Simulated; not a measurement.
**The W2NS2 MXene monolayer under a gate**

How does the W2NS2 MXene monolayer take up charge from its gate?

Main program and level: unnamed code; plane-wave DFT, PBEsol-D3(BJ), built-in PAW, in the first sound run; inputs show where later runs differ.

Most raw output is cut from this account.

**1. Set-up**

The cell holds 5 atoms: 2 S, 2 W and 1 N. Cell: a = 3.054 Å, b = 3.054 Å, c = 42.977 Å, α = 90.0°, β = 90.0°, γ = 120.0°. Vacuum lies along c.

**2. Relaxing the slab**

The starting cell is a guess, so the in-plane lattice and the atoms are relaxed first, with the slab cut off from its images along the normal.

File input.yaml:

```yaml
crystal:
  lattice:
    - [3.053908, 0.0, 0.0]
    - [-1.526954, 2.6447619088, 0.0]
    - [0.0, 0.0, 42.9772096949]
  atoms:
    - { symbol: S, position: [0.3333333333, 0.6666666667, 0.4304607054] }
    - { symbol: W, position: [0.6666666667, 0.3333333333, 0.4719620994], spin: 1.0 }
    - { symbol: "N", position: [0.0, 0.0, 0.5] }
    - { symbol: W, position: [0.3333333333, 0.6666666667, 0.5280379006], spin: 1.0 }
    - { symbol: S, position: [0.6666666667, 0.3333333333, 0.5695392946] }
  periodic: [true, true, false]
magnetization:
  spin_polarized: true
kpoints:
  mp_grid: { grid: [12, 12, 1] }
hamiltonian:
  xc: pbesol
  dispersion: d3bj
scf:
  occupations: { method: fermi_dirac, width: 0.05 }
  convergence: { dr2_threshold: 1.0e-09 }
relax:
  f_tol: 0.004
  max_steps: 90
  cell: {}
output:
  write_potential: true
  write_density: true
  volumetric_format: npy
```

Started as:

```
dft run input.yaml --threads 4 --pin off --max-ram 12288MiB --backend cpu --events-out ev --progress --plain --runs-dir out
```

The job ended after 1.8 min (4 threads of Arm Neoverse V1, shared host; peak memory 0.92 GiB).

Step by step:

| step | energy less that of the first step (eV) | largest force component (eV/Å) | volume (Å³) |
| --- | --- | --- | --- |
| 1 | 0.0000 | 3.1526 | 347.12 |
| 2 | -0.4587 | 0.9840 | 344.77 |
| 3 | -0.6285 | 0.0606 | 338.93 |
| 4 | -0.6599 | 0.5789 | 320.00 |
| 5 | -0.6806 | 0.1618 | 325.25 |
| 6 | -0.6820 | 0.0049 | 324.33 |
| 7 | -0.6820 | 0.0003 | 324.31 |
| 8* | -0.6783 | 0.0004 | 324.31 |
| 9 | -0.6784 | 0.0001 | 324.10 |
| 10* | -0.6783 | 0.0001 | 324.10 |

Relaxation steps marked * repeat the geometry before them on a plane-wave basis chosen anew for their cell, so energy and pressure can jump there.

Forces are held to the 12 operations that the run works with; a distortion that breaks them can't arise in this run.

| cell as run | before | after | change |
| --- | --- | --- | --- |
| a (Å) | 3.054 | 2.951 | -3.4 % |
| b (Å) | 3.054 | 2.951 | -3.4 % |

The atoms that moved most (Å, along periodic axes as changes of fractional coordinates times the final cell, across vacuum about the mean position):

| atom | dx | dy | dz | length |
| --- | --- | --- | --- | --- |
| W2 | 0.000 | 0.000 | -0.202 | 0.202 |
| W4 | 0.000 | 0.000 | 0.202 | 0.202 |
| S1 | 0.000 | 0.000 | -0.082 | 0.082 |
| S5 | 0.000 | 0.000 | 0.082 | 0.082 |

Final coordinates:

```xyz
5
Lattice="2.9509 0.0000 0.0000 -1.4754 2.5555 0.0000 0.0000 0.0000 42.9772" Properties=species:S:1:pos:R:3
S     0.0000    1.7037   18.4180
W     1.4754    0.8518   20.0819
N     0.0000    0.0000   21.4886
W     0.0000    1.7037   22.8953
S     1.4754    0.8518   24.5592
```

This step gave:

| Item | Value |
| --- | --- |
| energy at zero smearing | -22664.7074 eV |

The lattice constant a goes from 3.054 to 2.951 Å.

**3. Gated layer, added electrons 0, start network**

The slab is cut off from its images along the normal. A charged sheet stands for each gate, the layer takes the opposite charge, and a barrier ahead of the sheet keeps electrons from leaking to it. The uncharged case sets the zero; a dense mesh is needed because few carriers fill a small part of the zone.

The cell differs from the one that the last finished run ended in (c 42.977 → 42.141 Å).

File input.yaml:

```yaml
crystal:
  lattice:
    - [2.9508915175, 0.0, 0.0]
    - [-1.4754457587, 2.555547018, 0.0]
    - [0.0, 0.0, 42.1411971237]
  atoms:
    - { symbol: S, position: [0.3333333333, 0.6666666667, 0.4271354691] }
    - { symbol: W, position: [0.6666666667, 0.3333333333, 0.4666189384] }
    - { symbol: "N", position: [0.0, 0.0, 0.5] }
    - { symbol: W, position: [0.3333333333, 0.6666666667, 0.5333810616] }
    - { symbol: S, position: [0.6666666667, 0.3333333333, 0.5728645309] }
  periodic: [true, true, false]
  symmetry: { detect: true }
kpoints:
  mp_grid: { grid: [42, 42, 1] }
  band_path:
    path: [[0, 0, 0], [0.5, 0, 0], [0.33333333, 0.33333333, 0], [0, 0, 0]]
    npoints: 16
hamiltonian:
  xc: pbesol
  dispersion: d3bj
scf:
  occupations: { method: fermi_dirac, width: 0.05 }
  convergence: { dr2_threshold: 1.0e-10 }
output:
  forces: true
  eigenvalues: true
  dos: { projected: true, e_range: [-3, 3], de: 0.01 }
  write_potential: true
  write_density: true
  volumetric_format: npy
  elf: true
external_charges:
  - { charge: 0, barrier: 10, axis: 3, height: 26.641, sigma: 0.25 }
```

The job ended after 75 s (4 threads; peak memory 1.4 GiB; 4.9 min of CPU time).

This step gave:

- energy at zero smearing: -22664.6689 eV
- potential beyond the upper barrier and gate, less the barrier, from the Fermi level: 4.768 eV

Running mean over a fixed 2.8 Å (it still follows the layers) of the planar mean; beyond a gate it holds the 10 eV model barrier. Electron's electrostatic potential energy less the Fermi level against z:

| z (Å) | electron's electrostatic potential energy less the Fermi level (eV) |
| --- | --- |
| 4 | 5.00 |
| 6 | 5.00 |
| 8 | 5.00 |
| 10 | 5.00 |
| 12 | 5.00 |
| 14 | 5.00 |
| 16 | 3.99 |
| 18 | -6.68 |
| 20 | -13.0 |
| 22 | -13.0 |
| 24 | -7.94 |
| 26 | 6.03 |
| 28 | 14.3 |
| 30 | 14.8 |
| 32 | 14.8 |
| 34 | 14.8 |
| 36 | 14.8 |
| 38 | 14.8 |

The density of states has structure finer than the step of the table below, so its rows give means over 0.1 eV, whole bins alone (the curve runs from -3 to 1.99 eV). Peaks (eV: height): -2.73: 4.62, -1.90: 20.0, -1.84: 8.41, -1.17: 4.59, -0.23: 7.43.

Density of states against energy, zero at the Fermi level; means over each step:

energy (eV), density of states (states/eV a cell) and a bar:
```
     -2.9        2.9 #########
     -2.8        2.6 ########
     -2.7        2.8 #########
     -2.6        2.4 #######
     -2.5        1.9 #####
     -2.4        2.2 ######
     -2.3        1.2 ###
     -2.2        0.5 
     -2.1        0.7 #
     -2.0        1.5 ####
     -1.9        8.5 ##############################
     -1.8        4.3 ##############
     -1.7        2.5 ########
     -1.6        2.1 ######
     -1.5        1.9 #####
     -1.4        1.9 #####
     -1.3        2.2 ######
     -1.2        3.3 ###########
     -1.1        2.5 #######
     -1.0        2.0 ######
     -0.9        1.6 ####
     -0.8        1.5 ####
     -0.7        1.2 ###
     -0.6        1.3 ###
     -0.5        1.5 ####
     -0.4        2.0 ######
     -0.3        4.0 #############
     -0.2        3.7 ############
     -0.1        2.0 ######
      0.0        2.7 ########
      0.1        2.3 #######
      0.2        2.0 ######
      0.3        1.6 ####
      0.4        1.9 #####
      0.5        1.8 #####
      0.6        1.7 #####
      0.7        2.0 ######
      0.8        2.9 #########
      0.9        2.6 ########
      1.0        2.5 ########
      1.1        2.4 #######
      1.2        2.2 ######
      1.3        2.0 ######
      1.4        1.9 #####
      1.5        1.8 #####
      1.6        1.8 #####
      1.7        1.7 #####
      1.8        1.8 #####
      1.9        2.1 ######
```

Projected DOS per atom over height of the atomic layer and energy from the Fermi level. Layers: S W N W S from below.

Ten even steps from '0' (0.02 states/eV) to '9' (1.02 states/eV), each cell a mean:
```
17071
06060
16061
17171
28282
27272
16261
06160
18281
29392
28282
13131
14141
27272
27272
25252
78487
76367
11011
44044
56065
75057
```
Columns: height of the atomic layer (Å) from 18 to 24.1 (not evenly spaced); rows upwards: energy from the Fermi level (eV) from -2.98 to 1.97.

Electronic bands along the path, in eV, zero at the Fermi level:

| point | band 19 | band 20 | band 21 | band 22 | band 23 | band 24 | band 25 | band 26 |
| --- | --- | --- | --- | --- | --- | --- | --- | --- |
| Γ | -2.44 | -0.63 | -0.61 | -0.61 | -0.56 | -0.56 | 0.26 | 0.26 |
| halfway | -2.55 | -2.48 | -1.90 | -1.33 | -0.10 | 0.36 | 1.03 | 1.80 |
| M | -3.26 | -2.91 | -2.04 | -1.83 | 2.28 | 2.85 | 3.03 | 3.07 |
| halfway | -3.87 | -3.60 | -1.70 | -0.63 | 1.34 | 1.79 | 2.35 | 2.50 |
| K | -4.26 | -4.25 | -0.25 | 0.31 | 0.31 | 0.81 | 1.85 | 1.85 |
| halfway | -3.02 | -2.98 | -1.37 | -1.29 | -0.23 | 0.47 | 1.65 | 2.17 |
| Γ | -2.44 | -0.63 | -0.61 | -0.61 | -0.56 | -0.56 | 0.26 | 0.26 |

Force by atom:

| atom | x (eV/Å) | y (eV/Å) | z (eV/Å) | size |
| --- | --- | --- | --- | --- |
| S1 | 0.000 | 0.000 | 0.028 | 0.028 |
| W2 | 0.000 | 0.000 | -0.007 | 0.007 |
| N3 | 0.000 | 0.000 | 0.001 | 0.001 |
| W4 | 0.000 | 0.000 | -0.009 | 0.009 |
| S5 | 0.000 | 0.000 | -0.105 | 0.105 |

Valence density in the ca plane at fractional y = 0.333, with atoms of W and S within 0.2 Å of it. It is the smooth field of the valence electrons, not physical close to the nuclei.

Values in e/Å³, 5 rows by 16 columns, each cell a mean:
```
0.0 0.0 0.0 0.0 0.0 0.2 0.7 3.1 0.7 0.3 0.4 0.9 0.7 0.1 0.0 0.0
0.0 0.0 0.0 0.0 0.0 0.1 1.3 4.8 1.3 0.2 0.4 0.7 0.8 0.1 0.0 0.0
0.0 0.0 0.0 0.0 0.0 0.2 0.7 3.1 0.7 0.3 0.4 0.9 0.7 0.1 0.0 0.0
0.0 0.0 0.0 0.0 0.1 0.5 0.5 0.4 0.5 0.6 0.8 0.4 0.2 0.0 0.0 0.0
0.0 0.0 0.0 0.0 0.1 0.5 0.5 0.4 0.5 0.6 0.8 0.4 0.2 0.0 0.0 0.0
```
Columns run along c (16.0 Å, from fractional 0.29 to 0.67 of the cell), rows up along a (3.0 Å). Atoms in or near the plane, at fractional coordinates: W at (0.47, 0.67), S at (0.57, 0.67).

ELF in the ca plane at fractional y = 0.333, with atoms of W and S within 0.2 Å of it. It is the smooth field of the valence electrons, not physical close to the nuclei.

Ten even steps from '0' (0.00) to '9' (0.94), each cell a mean:
```
00000000000012455425652232222368889873100000
00000000000000122246465211233476359986200000
00000000000000011256146211233574039997300000
00000000000000123246565211233477469986200000
00000000000013566534542232222258888863000000
00000000000146788742222564223235554310000000
00000000000257888753323675234322221000000000
00000000000146787742222464223235665320000000
```
Columns run along c (16.0 Å, from fractional 0.29 to 0.67 of the cell), rows up along a (3.0 Å). Atoms in or near the plane, at fractional coordinates: W at (0.47, 0.67), S at (0.57, 0.67).

Electrostatic potential energy in the ca plane at fractional y = 0.333, with atoms of W and S within 0.2 Å of it. With pseudopotentials it is smooth inside the atoms' cores, unlike the true potential.

Ten even steps from '0' (-53 eV) to '9' (0 eV), each cell a mean:
```
99999999999999999998886311578887778644689999
99999999999999999999983000168998887312279999
99999999999999999999972000068999886223269999
99999999999999999999984000268988887312379999
99999999999999999998887423588887778755799999
99999999999999999987788777888875467888999999
99999999999999999987678888888875357899999999
99999999999999999987788767888876567888999999
```
Columns run along c (16.0 Å, from fractional 0.26 to 0.64 of the cell; values clipped at the 3rd and 97th percentile), rows up along a (3.0 Å). Atoms in or near the plane, at fractional coordinates: W at (0.47, 0.67), S at (0.57, 0.67).

There is no gap.

**4. Gated layer, added electrons -1×10¹³ per cm²**

Edit input.yaml of step 3 so:

```diff
@@ -13,2 +13,3 @@
   symmetry: { detect: true }
+total_charge: 0.007541
 kpoints:
@@ -27,3 +28,2 @@
   eigenvalues: true
-  dos: { projected: true, e_range: [-3, 3], de: 0.01 }
   write_potential: true
@@ -31,4 +31,4 @@
   volumetric_format: npy
-  elf: true
 external_charges:
   - { charge: 0, barrier: 10, axis: 3, height: 26.641, sigma: 0.25 }
+  - { charge: -0.007541, axis: 3, height: 28.141, sigma: 0.33 }
```

Run time: 87 s. Hardware: 4 threads; peak memory 1.4 GiB; 5.7 min of CPU time.

Numbers from this step:

```yaml
energy_at_zero_smearing: -22664.6309 eV
potential_beyond_the_upper_barrier_and_gate_less_the_barrier_from_the_fermi_level: 5.319 eV
```

Electronic bands along the path, in eV, zero at the Fermi level:

| point | band 19 | band 20 | band 21 | band 22 | band 23 | band 24 | band 25 | band 26 |
| --- | --- | --- | --- | --- | --- | --- | --- | --- |
| Γ | -2.42 | -0.63 | -0.61 | -0.61 | -0.56 | -0.56 | 0.26 | 0.26 |
| halfway | -2.55 | -2.47 | -1.90 | -1.33 | -0.10 | 0.36 | 1.04 | 1.80 |
| M | -3.25 | -2.90 | -2.04 | -1.82 | 2.29 | 2.86 | 3.03 | 3.08 |
| halfway | -3.86 | -3.59 | -1.70 | -0.63 | 1.34 | 1.80 | 2.35 | 2.50 |
| K | -4.25 | -4.24 | -0.25 | 0.31 | 0.31 | 0.82 | 1.85 | 1.85 |
| halfway | -3.02 | -2.98 | -1.37 | -1.28 | -0.23 | 0.47 | 1.65 | 2.17 |
| Γ | -2.42 | -0.63 | -0.61 | -0.61 | -0.56 | -0.56 | 0.26 | 0.26 |

Force by atom:

| atom | x (eV/Å) | y (eV/Å) | z (eV/Å) | size |
| --- | --- | --- | --- | --- |
| S1 | 0.0000 | 0.0000 | 0.0260 | 0.0260 |
| W2 | 0.0000 | 0.0000 | -0.0031 | 0.0031 |
| N3 | 0.0000 | 0.0000 | 0.0018 | 0.0018 |
| W4 | 0.0000 | 0.0000 | -0.0166 | 0.0166 |
| S5 | 0.0000 | 0.0000 | -0.0956 | 0.0956 |

Against the uncharged case this takes -0.55 V.

**5. Gated layer, added electrons -2×10¹³ per cm²**

Edit input.yaml of step 4 so:

```diff
@@ -13,3 +13,3 @@
   symmetry: { detect: true }
-total_charge: 0.007541
+total_charge: 0.015082
 kpoints:
@@ -33,2 +33,2 @@
   - { charge: 0, barrier: 10, axis: 3, height: 26.641, sigma: 0.25 }
-  - { charge: -0.007541, axis: 3, height: 28.141, sigma: 0.33 }
+  - { charge: -0.015082, axis: 3, height: 28.141, sigma: 0.33 }
```

Run time: 86 s. Hardware: 4 threads; peak memory 1.4 GiB.

Against the uncharged case this takes -1.10 V.

**6. Gated layer, added electrons -4×10¹³ per cm²**

Edit input.yaml of step 5 so:

```diff
@@ -13,3 +13,3 @@
   symmetry: { detect: true }
-total_charge: 0.015082
+total_charge: 0.030165
 kpoints:
@@ -33,2 +33,2 @@
   - { charge: 0, barrier: 10, axis: 3, height: 26.641, sigma: 0.25 }
-  - { charge: -0.015082, axis: 3, height: 28.141, sigma: 0.33 }
+  - { charge: -0.030165, axis: 3, height: 28.141, sigma: 0.33 }
```

Run time: 75 s. Hardware: 4 threads; peak memory 1.4 GiB; 4.9 min of CPU time.

The electronic bands at the labelled points (eV, zero at the Fermi level):

| point | band 19 | band 20 | band 21 | band 22 | band 23 | band 24 | band 25 | band 26 |
| --- | --- | --- | --- | --- | --- | --- | --- | --- |
| Γ | -2.39 | -0.61 | -0.61 | -0.61 | -0.55 | -0.55 | 0.27 | 0.27 |
| halfway | -2.53 | -2.44 | -1.89 | -1.31 | -0.09 | 0.36 | 1.05 | 1.81 |
| M | -3.22 | -2.89 | -2.03 | -1.81 | 2.31 | 2.86 | 3.05 | 3.09 |
| halfway | -3.83 | -3.56 | -1.68 | -0.62 | 1.35 | 1.82 | 2.37 | 2.51 |
| K | -4.25 | -4.18 | -0.24 | 0.31 | 0.33 | 0.84 | 1.85 | 1.87 |
| halfway | -3.01 | -2.95 | -1.35 | -1.26 | -0.22 | 0.48 | 1.66 | 2.18 |
| Γ | -2.39 | -0.61 | -0.61 | -0.61 | -0.55 | -0.55 | 0.27 | 0.27 |

Against the uncharged case this takes -2.21 V.

**7. Gated layer, added electrons -7×10¹³ per cm²**

Edit input.yaml of step 6 so:

```diff
@@ -13,3 +13,3 @@
   symmetry: { detect: true }
-total_charge: 0.030165
+total_charge: 0.052788
 kpoints:
@@ -33,2 +33,2 @@
   - { charge: 0, barrier: 10, axis: 3, height: 26.641, sigma: 0.25 }
-  - { charge: -0.030165, axis: 3, height: 28.141, sigma: 0.33 }
+  - { charge: -0.052788, axis: 3, height: 28.141, sigma: 0.33 }
```

It took 79 s on 4 threads; peak memory 1.4 GiB; 5.2 min of CPU time.

The electronic bands at the labelled points (eV, zero at the Fermi level):

| point | band 19 | band 20 | band 21 | band 22 | band 23 | band 24 | band 25 | band 26 |
| --- | --- | --- | --- | --- | --- | --- | --- | --- |
| Γ | -2.36 | -0.60 | -0.60 | -0.60 | -0.54 | -0.54 | 0.28 | 0.28 |
| halfway | -2.52 | -2.42 | -1.87 | -1.30 | -0.08 | 0.37 | 1.07 | 1.81 |
| M | -3.18 | -2.88 | -2.02 | -1.79 | 2.33 | 2.86 | 3.07 | 3.10 |
| halfway | -3.82 | -3.52 | -1.66 | -0.61 | 1.36 | 1.83 | 2.38 | 2.52 |
| K | -4.25 | -4.12 | -0.22 | 0.31 | 0.35 | 0.86 | 1.85 | 1.88 |
| halfway | -3.00 | -2.92 | -1.34 | -1.23 | -0.21 | 0.49 | 1.67 | 2.19 |
| Γ | -2.36 | -0.60 | -0.60 | -0.60 | -0.54 | -0.54 | 0.28 | 0.28 |

Against the uncharged case this takes -3.89 V.

**8. Gated layer, added electrons -11×10¹³ per cm²**

Edit input.yaml of step 7 so:

```diff
@@ -13,3 +13,3 @@
   symmetry: { detect: true }
-total_charge: 0.052788
+total_charge: 0.082953
 kpoints:
@@ -33,2 +33,2 @@
   - { charge: 0, barrier: 10, axis: 3, height: 26.641, sigma: 0.25 }
-  - { charge: -0.052788, axis: 3, height: 28.141, sigma: 0.33 }
+  - { charge: -0.082953, axis: 3, height: 28.141, sigma: 0.33 }
```

Run time: 95 s. Hardware: 4 threads; peak memory 1.4 GiB; 6.2 min of CPU time.

Against the uncharged case this takes -6.15 V.

**9. Gated layer, added electrons 2×10¹³ per cm²**

Edit input.yaml of step 8 so:

```diff
@@ -13,3 +13,3 @@
   symmetry: { detect: true }
-total_charge: 0.082953
+total_charge: -0.015082
 kpoints:
@@ -28,2 +28,3 @@
   eigenvalues: true
+  dos: { projected: true, e_range: [-3, 3], de: 0.01 }
   write_potential: true
@@ -31,4 +32,5 @@
   volumetric_format: npy
+  elf: true
 external_charges:
   - { charge: 0, barrier: 10, axis: 3, height: 26.641, sigma: 0.25 }
-  - { charge: -0.082953, axis: 3, height: 28.141, sigma: 0.33 }
+  - { charge: 0.015082, axis: 3, height: 28.141, sigma: 0.33 }
```

It took 92 s on 4 threads; peak memory 1.4 GiB.

Against the uncharged case this takes +1.10 V.

**10. Gated layer, added electrons 6×10¹³ per cm²**

Edit input.yaml of step 9 so:

```diff
@@ -13,3 +13,3 @@
   symmetry: { detect: true }
-total_charge: -0.015082
+total_charge: -0.045247
 kpoints:
@@ -35,2 +35,2 @@
   - { charge: 0, barrier: 10, axis: 3, height: 26.641, sigma: 0.25 }
-  - { charge: 0.015082, axis: 3, height: 28.141, sigma: 0.33 }
+  - { charge: 0.045247, axis: 3, height: 28.141, sigma: 0.33 }
```

It took 77 s on 4 threads; peak memory 1.4 GiB.

The density of states has structure finer than the step of the table below, so its rows give means over 0.2 eV, whole bins alone (the curve runs from -3 to 1.99 eV). Peaks (eV: height): -2.94: 3.15, -1.92: 16.9, -1.87: 7.74, -1.20: 4.83, -0.31: 7.23, -0.25: 7.37.

The density of states by energy, zero at the Fermi level; means over each step:

| energy (eV) | density of states (states/eV a cell) |
| --- | --- |
| -2.8 | 2.51 |
| -2.6 | 2.17 |
| -2.4 | 1.97 |
| -2.2 | 0.556 |
| -2.0 | 4.24 |
| -1.8 | 3.88 |
| -1.6 | 2.05 |
| -1.4 | 1.93 |
| -1.2 | 2.96 |
| -1.0 | 1.88 |
| -0.8 | 1.38 |
| -0.6 | 1.33 |
| -0.4 | 2.62 |
| -0.2 | 3.27 |
| 0.0 | 2.51 |
| 0.2 | 1.97 |
| 0.4 | 1.83 |
| 0.6 | 1.77 |
| 0.8 | 2.74 |
| 1.0 | 2.47 |
| 1.2 | 2.13 |
| 1.4 | 1.86 |
| 1.6 | 1.74 |
| 1.8 | 1.82 |

Against the uncharged case this takes +3.26 V.

**11. The series together**

This step: plane-wave DFT, PBEsol-D3(BJ), built-in PAW; charging by gates.

The potential behind each gate is read from every run and counted from the uncharged case.

Voltage on the gate against the layer's Fermi level, from the uncharged case. Table of gate voltage by added electrons:

| added electrons (10¹³ per cm²) | gate voltage (V) |
| --- | --- |
| -11.00 | -6.15 |
| -7.00 | -3.89 |
| -4.00 | -2.21 |
| -2.00 | -1.10 |
| -1.00 | -0.551 |
| 0.00 | 0 |
| 2.00 | 1.10 |
| 6.00 | 3.26 |

Charge step over voltage step between neighbouring densities. Total capacitance against added electrons:

| added electrons (10¹³ per cm²) | total capacitance (µF/cm²) |
| --- | --- |
| -9.00 | 2.84 |
| -5.50 | 2.87 |
| -3.00 | 2.89 |
| -1.50 | 2.90 |
| -0.50 | 2.91 |
| 1.00 | 2.93 |
| 4.00 | 2.96 |

(Part 1 of 2 ends here.)

[Logs are printed without paths, hosts, clocks, repeated set-up lines and the standing remarks that a program may print on its own settings, such as how far it seeks lower states.]

[Hosts, paths, dates, database ids (printed as entryN), source tags and the programs' standing remarks are cut or masked in the printed files.]

[Maps of the electrostatic potential energy from the program leave out the sawtooth potential of an applied field or a dipole correction, so their vacuum need not be flat; planar profiles and work functions include it.]
